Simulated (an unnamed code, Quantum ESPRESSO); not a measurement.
# Zn(0001), 4 layers: capacitance across a vacuum gap, part 2 of 6

Wanted: the capacitance of Zn(0001), 4 layers by the effective screening medium.

Quantum ESPRESSO 7.5; plane-wave DFT, PBEsol, GBRV ultrasoft pseudopotentials; geometry by the unnamed code with PAW datasets.

So far. Step 2 (Relaxation with the unnamed code):  Held were the atoms numbered 1 and 2; the forces quoted are those on the free ones.

## (3) Ground state: charge -0.0184 e

ESM with bc3 puts vacuum below and a metal electrode at the cell's upper end, z = c/2, which holds the counter charge and sets the zero of potential. tot_charge counts missing electrons, so a negative value adds electrons. The energies and forces that the log prints for charged cells are not used here.

Level of this step: plane-wave DFT, PBEsol, GBRV ultrasoft pseudopotentials (Quantum ESPRESSO 7.5).

Input file q0.in:

```
&control
  prefix = 'q0'
  outdir = './out'
  pseudo_dir = './pseudo'
  calculation = 'scf'
  tprnfor = .true.
/
&system
  ibrav = 0
  nat = 4
  ntyp = 1
  ecutwfc = 40
  ecutrho = 200
  occupations = 'smearing'
  smearing = 'mv'
  degauss = 0.02
  assume_isolated = 'esm'
  esm_bc = 'bc3'
  tot_charge = -0.0184
/
&electrons
  conv_thr = 1e-08
  mixing_beta = 0.4
  electron_maxstep = 120
  mixing_mode = 'local-TF'
/
ATOMIC_SPECIES
  Zn  65.3800  zn_pbesol_v1.uspp.F.UPF
CELL_PARAMETERS angstrom
  2.66000000001928 0.00000000000000 0.00000000000000
  1.33000000000964 2.30362757408330 0.00000000000000
  0.00000000000000 0.00000000000000 22.40544000000000
ATOMIC_POSITIONS crystal
  Zn  0.666666666667 0.666666666667 -0.054085422213
  Zn  0.000000000000 0.000000000000 0.056087821487
  Zn  0.666666666667 0.666666666667 0.166305274629
  Zn  -0.000000000000 0.000000000000 0.277245511906
K_POINTS automatic
  12 12 1 0 0 0
```

Launch:

```sh
> OMP_NUM_THREADS=1 mpirun -n 4 pw.x -nk 4 -in q0.in > q0.out
```

The program printed:

```text
Program PWSCF v.7.5 starts
[citation notice left out]

     Parallel version (MPI & OpenMP), running on       4 processor cores
     Number of MPI processes:                 4
     Threads/MPI process:                     1

     MPI processes distributed on     1 nodes
[...]
Current dimensions of program PWSCF are:
     Max number of different atomic species (ntypx) = 10
     Max number of k-points (npk) =  40000
     Max angular momentum in pseudopotentials (lmaxx) =  4
     Message from routine setup:
     using ibrav=0 with symmetry is DISCOURAGED, use correct ibrav instead

     K-points division:     npool     =       4
     Subspace diagonalization in iterative solution of the eigenvalue problem:
     a serial algorithm will be used

     G-vector sticks info
     --------------------
     sticks:   dense  smooth     PW     G-vecs:    dense   smooth      PW
     Sum         349     283     91                44267    31629    6021

     Using Slab Decomposition

     bravais-lattice index     =            0
     lattice parameter (alat)  =       5.0267  a.u.
     unit-cell volume          =     926.4969 (a.u.)^3
     number of atoms/cell      =            4
     number of atomic types    =            1
     number of electrons       =        80.02
     number of Kohn-Sham states=           48
     kinetic-energy cutoff     =      40.0000  Ry
     charge density cutoff     =     200.0000  Ry
     scf convergence threshold =      1.0E-08
     mixing beta               =       0.4000
     number of iterations used =            8  local-TF  mixing
     Exchange-correlation= SLA  PW   PSX  PSC
                           (   1   4  10   8   0   0   0)

     Effective Screening Medium Method
     =================================
     Boundary Conditions: Vacuum-Slab-Metal
     total charge in unit cell        =  -0.0184
     grid points for fit at edges     =        4

     celldm(1)=   5.026671  celldm(2)=   0.000000  celldm(3)=   0.000000
     celldm(4)=   0.000000  celldm(5)=   0.000000  celldm(6)=   0.000000

     crystal axes: (cart. coord. in units of alat)
               a(1) = (   1.000000   0.000000   0.000000 )
               a(2) = (   0.500000   0.866025   0.000000 )
               a(3) = (   0.000000   0.000000   8.423098 )

     reciprocal axes: (cart. coord. in units 2 pi/alat)
               b(1) = (  1.000000 -0.577350  0.000000 )
               b(2) = (  0.000000  1.154701  0.000000 )
               b(3) = (  0.000000  0.000000  0.118721 )

     PseudoPot. # 1 for Zn read from file:
     ./pseudo/zn_pbesol_v1.uspp.F.UPF
     Pseudo is Ultrasoft, Zval = 20.0
     Generated by new atomic code, or converted to UPF format
     Using radial grid of  943 points,  6 beta functions with:
                l(1) =   0
                l(2) =   0
                l(3) =   1
                l(4) =   1
                l(5) =   2
                l(6) =   2
     Q(r) pseudized with  8 coefficients,  rinner =    1.100   1.100   1.100
                                                       1.100   1.100

     atomic species   valence    mass     pseudopotential
     Zn               20.00    65.38000     Zn( 1.00)

      6 Sym. Ops. (no inversion) found

   Cartesian axes

     site n.     atom                  positions (alat units)
         1        Zn     tau(   1) = (   1.0000000   0.5773503  -0.4555668  )
         2        Zn     tau(   2) = (   0.0000000   0.0000000   0.4724332  )
         3        Zn     tau(   3) = (   1.0000000   0.5773503   1.4008056  )
         4        Zn     tau(   4) = (   0.0000000   0.0000000   2.3352660  )

     number of k points=    19  Marzari-Vanderbilt smearing, width (Ry)=  0.0200
                       cart. coord. in units 2pi/alat
        k(    1) = (   0.0000000   0.0000000   0.0000000), wk =   0.0138889
        k(    2) = (   0.0000000   0.0962250   0.0000000), wk =   0.0833333
        k(    3) = (   0.0000000   0.1924501   0.0000000), wk =   0.0833333
        k(    4) = (   0.0000000   0.2886751   0.0000000), wk =   0.0833333
        k(    5) = (   0.0000000   0.3849002   0.0000000), wk =   0.0833333
        k(    6) = (   0.0000000   0.4811252   0.0000000), wk =   0.0833333
        k(    7) = (   0.0000000  -0.5773503   0.0000000), wk =   0.0416667
        k(    8) = (   0.0833333   0.1443376   0.0000000), wk =   0.0833333
        k(    9) = (   0.0833333   0.2405626   0.0000000), wk =   0.1666667
        k(   10) = (   0.0833333   0.3367877   0.0000000), wk =   0.1666667
[...]
k(   19) = (   0.3333333  -0.5773503   0.0000000), wk =   0.0277778

     Dense  grid:    44267 G-vectors     FFT dimensions: (  24,  24, 192)

     Smooth grid:    31629 G-vectors     FFT dimensions: (  24,  24, 180)

     Initial potential from superposition of free atoms

     starting charge      79.9995, renormalised to      80.0184

     negative rho (up, down):  5.370E-04 0.000E+00
     Starting wfcs are   52 randomized atomic wfcs

     Self-consistent Calculation

     iteration #  1     ecut=    40.00 Ry     beta= 0.40
     Davidson diagonalization with overlap
     c_bands:  2 eigenvalues not converged
     c_bands:  1 eigenvalues not converged
     c_bands:  1 eigenvalues not converged
     ethr =  1.00E-02,  avg # of iterations = 10.9

     Threshold (ethr) on eigenvalues was too large:
     Diagonalizing with lowered threshold

     Davidson diagonalization with overlap
     c_bands:  1 eigenvalues not converged
     ethr =  7.99E-04,  avg # of iterations =  4.6

     negative rho (up, down):  1.972E-03 0.000E+00

     total energy              =   -1844.92044418 Ry
     estimated scf accuracy    <       0.64804925 Ry

     iteration #  2     ecut=    40.00 Ry     beta= 0.40
[...]
negative rho (up, down):  5.436E-03 0.000E+00

[...]
total energy              =   -1844.89915975 Ry
     estimated scf accuracy    <       0.22837797 Ry

     iteration #  3     ecut=    40.00 Ry     beta= 0.40
[...]
c_bands:  3 eigenvalues not converged
     c_bands:  1 eigenvalues not converged
[...]
negative rho (up, down):  5.028E-03 0.000E+00

[...]
total energy              =   -1844.92475485 Ry
[...]
total energy              =   -1844.93825862 Ry
     estimated scf accuracy    <       0.00031512 Ry

     iteration # 10     ecut=    40.00 Ry     beta= 0.40
[...]
c_bands:  1 eigenvalues not converged
[...]
negative rho (up, down):  6.950E-04 0.000E+00

[...]
total energy              =   -1844.93729181 Ry
     estimated scf accuracy    <       0.00025471 Ry

     iteration # 11     ecut=    40.00 Ry     beta= 0.40
[...]
c_bands:  1 eigenvalues not converged
[...]
negative rho (up, down):  5.094E-04 0.000E+00

[...]
total energy              =   -1844.93719758 Ry
     estimated scf accuracy    <       0.00001114 Ry

     iteration # 12     ecut=    40.00 Ry     beta= 0.40
[...]
c_bands:  1 eigenvalues not converged
[...]
negative rho (up, down):  5.836E-04 0.000E+00

[...]
total energy              =   -1844.93768805 Ry
     estimated scf accuracy    <       0.00000346 Ry

     iteration # 13     ecut=    40.00 Ry     beta= 0.40
[...]
negative rho (up, down):  4.370E-04 0.000E+00

[...]
total energy              =   -1844.93724680 Ry
     estimated scf accuracy    <       0.00000589 Ry

     iteration # 14     ecut=    40.00 Ry     beta= 0.40
[...]
negative rho (up, down):  4.508E-04 0.000E+00

[...]
total energy              =   -1844.93743365 Ry
     estimated scf accuracy    <       0.00000166 Ry

     iteration # 15     ecut=    40.00 Ry     beta= 0.40
[...]
negative rho (up, down):  4.254E-04 0.000E+00

[...]
total energy              =   -1844.93750541 Ry
     estimated scf accuracy    <       0.00000019 Ry

     iteration # 16     ecut=    40.00 Ry     beta= 0.40
[...]
negative rho (up, down):  4.212E-04 0.000E+00

[...]
total energy              =   -1844.93748110 Ry
     estimated scf accuracy    <       0.00000021 Ry

     iteration # 17     ecut=    40.00 Ry     beta= 0.40
[...]
negative rho (up, down):  4.170E-04 0.000E+00

[...]
total energy              =   -1844.93756849 Ry
     estimated scf accuracy    <       0.00000009 Ry

     iteration # 18     ecut=    40.00 Ry     beta= 0.40
[...]
negative rho (up, down):  4.165E-04 0.000E+00

[...]
total energy              =   -1844.93757035 Ry
     estimated scf accuracy    <       0.00000008 Ry

     iteration # 19     ecut=    40.00 Ry     beta= 0.40
[...]
negative rho (up, down):  4.173E-04 0.000E+00

[...]
total energy              =   -1844.93755489 Ry
     estimated scf accuracy    <       0.00000001 Ry

     iteration # 20     ecut=    40.00 Ry     beta= 0.40
[...]
negative rho (up, down):  4.154E-04 0.000E+00

[...]
total energy              =   -1844.93754323 Ry
     estimated scf accuracy    <       0.00000002 Ry

     iteration # 21     ecut=    40.00 Ry     beta= 0.40
[...]
negative rho (up, down):  4.153E-04 0.000E+00

[...]
End of self-consistent calculation

          k = 0.0000 0.0000 0.0000 (  3913 PWs)   bands (ev):

  -128.5475-128.5452-128.3626-128.3480 -82.8624 -82.8555 -82.8420 -82.8420
   -82.8398 -82.8398 -82.6851 -82.6704 -82.6542 -82.6542 -82.6400 -82.6400
   -12.4298 -11.5763 -10.8910 -10.8238 -10.1149  -9.9332  -9.9332  -9.9088
    -9.9088  -9.8898  -9.7277  -9.7277  -9.7156  -9.7156  -9.4954  -9.4954
    -9.3948  -9.3948  -9.2411  -9.2411  -9.2267  -9.2267  -9.0075  -6.9581
    -4.7995  -1.8008   0.3305   1.3370   1.6427   3.3645   3.7049   6.3802

          k = 0.0000 0.0962 0.0000 (  3913 PWs)   bands (ev):

  -128.5473-128.5450-128.3624-128.3478 -82.8621 -82.8554 -82.8439 -82.8425
   -82.8418 -82.8403 -82.6849 -82.6702 -82.6561 -82.6547 -82.6419 -82.6405
   -12.2257 -11.3870 -10.7579 -10.7258 -10.0970  -9.9589  -9.9373  -9.9037
    -9.8857  -9.8626  -9.7536  -9.7416  -9.6825  -9.6704  -9.5597  -9.5078
    -9.4874  -9.4002  -9.2999  -9.2680  -9.2466  -9.2317  -8.7825  -6.8063
    -4.5272  -1.6010   0.5229   1.5321   1.8385   3.5628   3.8974   6.5763

          k = 0.0000 0.1925 0.0000 (  3907 PWs)   bands (ev):

  -128.5468-128.5445-128.3619-128.3473 -82.8613 -82.8551 -82.8491 -82.8470
   -82.8439 -82.8417 -82.6844 -82.6697 -82.6614 -82.6561 -82.6472 -82.6418
   -11.6410 -10.8868 -10.4979 -10.4504 -10.0678 -10.0124  -9.9801  -9.9430
    -9.8270  -9.7778  -9.7544  -9.7398  -9.7359  -9.5890  -9.5506  -9.5261
    -9.5035  -9.4144  -9.4121  -9.2622  -9.2593  -9.2449  -8.3118  -6.3474
    -3.7589  -1.0041   1.0995   2.1154   2.4249   4.1531   4.4722   7.1552

          k = 0.0000 0.2887 0.0000 (  3951 PWs)   bands (ev):

  -128.5461-128.5439-128.3612-128.3466 -82.8603 -82.8569 -82.8545 -82.8538
   -82.8458 -82.8436 -82.6836 -82.6689 -82.6687 -82.6580 -82.6544 -82.6437
   -10.8835 -10.5081 -10.3512 -10.2838 -10.1089 -10.0654  -9.9680  -9.9358
    -9.7894  -9.6664  -9.6318  -9.6162  -9.5807  -9.5778  -9.5404  -9.4575
    -9.4555  -9.3497  -9.3355  -9.2832  -9.2609  -8.8785  -7.5060  -5.5382
    -2.5837  -0.0231   2.0535   3.0747   3.3956   4.7638   5.1457   5.3335

          k = 0.0000 0.3849 0.0000 (  3959 PWs)   bands (ev):

  -128.5454-128.5432-128.3605-128.3460 -82.8639 -82.8620 -82.8584 -82.8542
   -82.8477 -82.8455 -82.6829 -82.6759 -82.6682 -82.6617 -82.6599 -82.6456
   -10.6100 -10.5343 -10.3825 -10.3211 -10.2167 -10.1684  -9.9987  -9.8319
    -9.6916  -9.6702  -9.5150  -9.5138  -9.4960  -9.4005  -9.3716  -9.3483
    -9.2940  -9.2796  -9.1612  -9.1474  -8.5507  -7.6775  -6.2190  -4.3167
    -1.0757   1.2106   1.5090   2.3996   3.2451   3.8978   4.5324   4.8007

          k = 0.0000 0.4811 0.0000 (  3966 PWs)   bands (ev):

  -128.5449-128.5427-128.3600-128.3455 -82.8691 -82.8671 -82.8576 -82.8540
   -82.8491 -82.8468 -82.6823 -82.6812 -82.6676 -82.6670 -82.6613 -82.6470
   -10.6374 -10.6060 -10.4634 -10.3811 -10.2902 -10.2482 -10.0336  -9.8865
    -9.7034  -9.6369  -9.5302  -9.3988  -9.3752  -9.3395  -9.2952  -9.2816
    -9.2076  -9.1967  -9.0168  -9.0030  -6.7786  -5.8902  -4.5126  -2.9287
    -1.2527  -0.5650   0.4095   1.0853   2.2586   3.4652   5.1708   5.8375

[...]
the Fermi energy is    -2.0855 ev

!    total energy              =   -1844.93754427 Ry
     estimated scf accuracy    <          1.6E-09 Ry
     smearing contrib. (-TS)   =      -0.00145350 Ry
     internal energy E=F+TS    =   -1844.93609077 Ry

     The total energy is F=E-TS. E is the sum of the following terms:
     one-electron contribution = -100104.42788267 Ry
     hartree contribution      =   50034.83583471 Ry
     xc contribution           =    -166.76539098 Ry
     ewald contribution        =   48391.42134817 Ry

     convergence has been achieved in  21 iterations

     Forces acting on atoms (cartesian axes, Ry/au):

     atom    1 type  1   force =     0.00000000    0.00000000    0.00502447
     atom    2 type  1   force =     0.00000000    0.00000000    0.00100764
     atom    3 type  1   force =     0.00000000    0.00000000   -0.00001628
     atom    4 type  1   force =     0.00000000    0.00000000   -0.00619688

     Total force =     0.008041     Total SCF correction =     0.000198

[...]
=------------------------------------------------------------------------------=
   JOB DONE.
=------------------------------------------------------------------------------=
[...]
```

The job ended (4 MPI ranks of Arm Neoverse V2, shared host).

Read from the output:

* Fermi energy: -2.086 eV
* vacuum line at the lower end of the cell, over the Fermi level: 3.955 eV
* slope of the potential above: -0.5403 eV/Å
* vacuum line at the upper end of the cell, over the Fermi level: 2.087 eV

Electrostatic potential energy of an electron; zero at the Fermi level. The potential energy, planar mean by z:

```csv
z (Å),"potential energy, planar mean (eV)"
-11.0,3.96
-10.5,3.95
-10.0,3.95
-9.5,3.95
-9.0,3.95
-8.5,3.95
-8.0,3.95
-7.5,3.95
-7.0,3.95
-6.5,3.95
-6.0,3.95
-5.5,3.95
-5.0,3.95
-4.5,3.94
-4.0,3.92
-3.5,3.84
-3.0,3.53
-2.5,2.35
-2.0,-1.98
-1.5,-12.8
-1.0,-13.9
-0.5,-3.80
0.0,0.614
0.5,-2.93
1.0,-13.4
1.5,-13.7
2.0,-3.22
2.5,0.537
3.0,-3.66
3.5,-14.0
4.0,-13.2
4.5,-2.61
5.0,0.663
5.5,-3.89
6.0,-13.9
6.5,-12.7
7.0,-1.97
7.5,2.26
8.0,3.29
8.5,3.40
9.0,3.24
9.5,3.00
10.0,2.74
10.5,2.47
11.0,2.20
```

The run needed 21 iterations to bring the estimated error under 1e-08 Ry.

Inside the slab this potential holds the local part of the pseudopotentials, which can be repulsive at the nuclei; only its value in the vacuum has a meaning of its own.

Gauss's law asks for a slope of 180.95 q/A = -0.543 eV/Å in the gap; the run gives -0.540.

## (4) Self-consistent run: charge -0.0092 e

The charge is stepped; where the run before has converged, its density is the start.

q1.in is the input of step 3 with these lines changed:

```diff
@@ -1,3 +1,3 @@
 &control
-  prefix = 'q0'
+  prefix = 'q1'
   outdir = './out'
@@ -18,3 +18,3 @@
   esm_bc = 'bc3'
-  tot_charge = -0.0184
+  tot_charge = -0.0092
 /
@@ -25,2 +25,3 @@
   mixing_mode = 'local-TF'
+  startingpot = 'file'
 /
```

Launch:

```sh
> cp -r out/q0.save out/q1.save
> OMP_NUM_THREADS=1 mpirun -n 4 pw.x -nk 4 -in q1.in > q1.out
```

The program printed:

```text
[banner, memory and clock lines left out]
Program PWSCF v.7.5 starts
[...]
Message from routine setup:
[...]
number of electrons       =        80.01
     number of Kohn-Sham states=           48
     kinetic-energy cutoff     =      40.0000  Ry
     charge density cutoff     =     200.0000  Ry
[...]
number of k points=    19  Marzari-Vanderbilt smearing, width (Ry)=  0.0200
[...]
Dense  grid:    44267 G-vectors     FFT dimensions: (  24,  24, 192)
[...]
The initial density is read from file :
[...]
negative rho (up, down):  4.152E-04 0.000E+00
     Starting wfcs are   52 randomized atomic wfcs
[...]
negative rho (up, down):  3.827E-04 0.000E+00
[...]
estimated scf accuracy    <       0.12057347 Ry
[...]
negative rho (up, down):  4.410E-04 0.000E+00
[...]
estimated scf accuracy    <       0.05746747 Ry
[...]
negative rho (up, down):  2.425E-04 0.000E+00
[...]
estimated scf accuracy    <       0.00051935 Ry
[...]
negative rho (up, down):  1.113E-04 0.000E+00
[...]
estimated scf accuracy    <       0.00078706 Ry
[...]
negative rho (up, down):  7.550E-05 0.000E+00
[...]
estimated scf accuracy    <       0.00027230 Ry
[...]
negative rho (up, down):  7.623E-05 0.000E+00
[...]
estimated scf accuracy    <       0.00013255 Ry
[...]
negative rho (up, down):  1.068E-04 0.000E+00
[...]
estimated scf accuracy    <       0.00004986 Ry
[...]
negative rho (up, down):  1.478E-04 0.000E+00
[...]
estimated scf accuracy    <       0.00000958 Ry
[...]
negative rho (up, down):  2.803E-04 0.000E+00
[...]
estimated scf accuracy    <       0.00000556 Ry
[...]
negative rho (up, down):  3.063E-04 0.000E+00
[...]
estimated scf accuracy    <       0.00000217 Ry
[...]
negative rho (up, down):  3.897E-04 0.000E+00
[...]
estimated scf accuracy    <       0.00000144 Ry
[...]
negative rho (up, down):  4.289E-04 0.000E+00
[...]
estimated scf accuracy    <       0.00000020 Ry
[...]
negative rho (up, down):  4.230E-04 0.000E+00
[...]
estimated scf accuracy    <       0.00000003 Ry
[...]
negative rho (up, down):  4.288E-04 0.000E+00
[...]
the Fermi energy is    -3.0123 ev
!    total energy              =   -1844.93505999 Ry
     estimated scf accuracy    <          7.5E-09 Ry
     smearing contrib. (-TS)   =      -0.00139708 Ry
     internal energy E=F+TS    =   -1844.93366291 Ry
[...]
one-electron contribution = -100099.00842976 Ry
     hartree contribution      =   50029.41513963 Ry
     xc contribution           =    -166.76172095 Ry
     ewald contribution        =   48391.42134817 Ry
     convergence has been achieved in  14 iterations
[...]
Total force =     0.007840     Total SCF correction =     0.000373
[...]
```

Hardware: 4 MPI ranks.

This step gave:

| Property | Result |
| --- | --- |
| Fermi energy | -3.012 eV |
| vacuum line at the lower end of the cell, over the Fermi level | 3.965 eV |
| slope of the potential above | -0.2696 eV/Å |
| vacuum line at the upper end of the cell, over the Fermi level | 3.013 eV |

The electrode's potential over the Fermi level goes from 2.087 to 3.013 eV, the far face's from 3.955 to 3.965 eV.

(Continued in part 3 of 6.)

[Logs are printed without paths, hosts, clocks, repeated set-up lines and the standing remarks that a program may print on its own settings, such as how far it seeks lower states.]

[Hosts, paths, dates, database ids (printed as entryN), source tags and the programs' standing remarks are cut or masked in the printed files.]

[Maps of the electrostatic potential energy from the unnamed code leave out the sawtooth potential of an applied field or a dipole correction, so their vacuum need not be flat; planar profiles and work functions include it.]
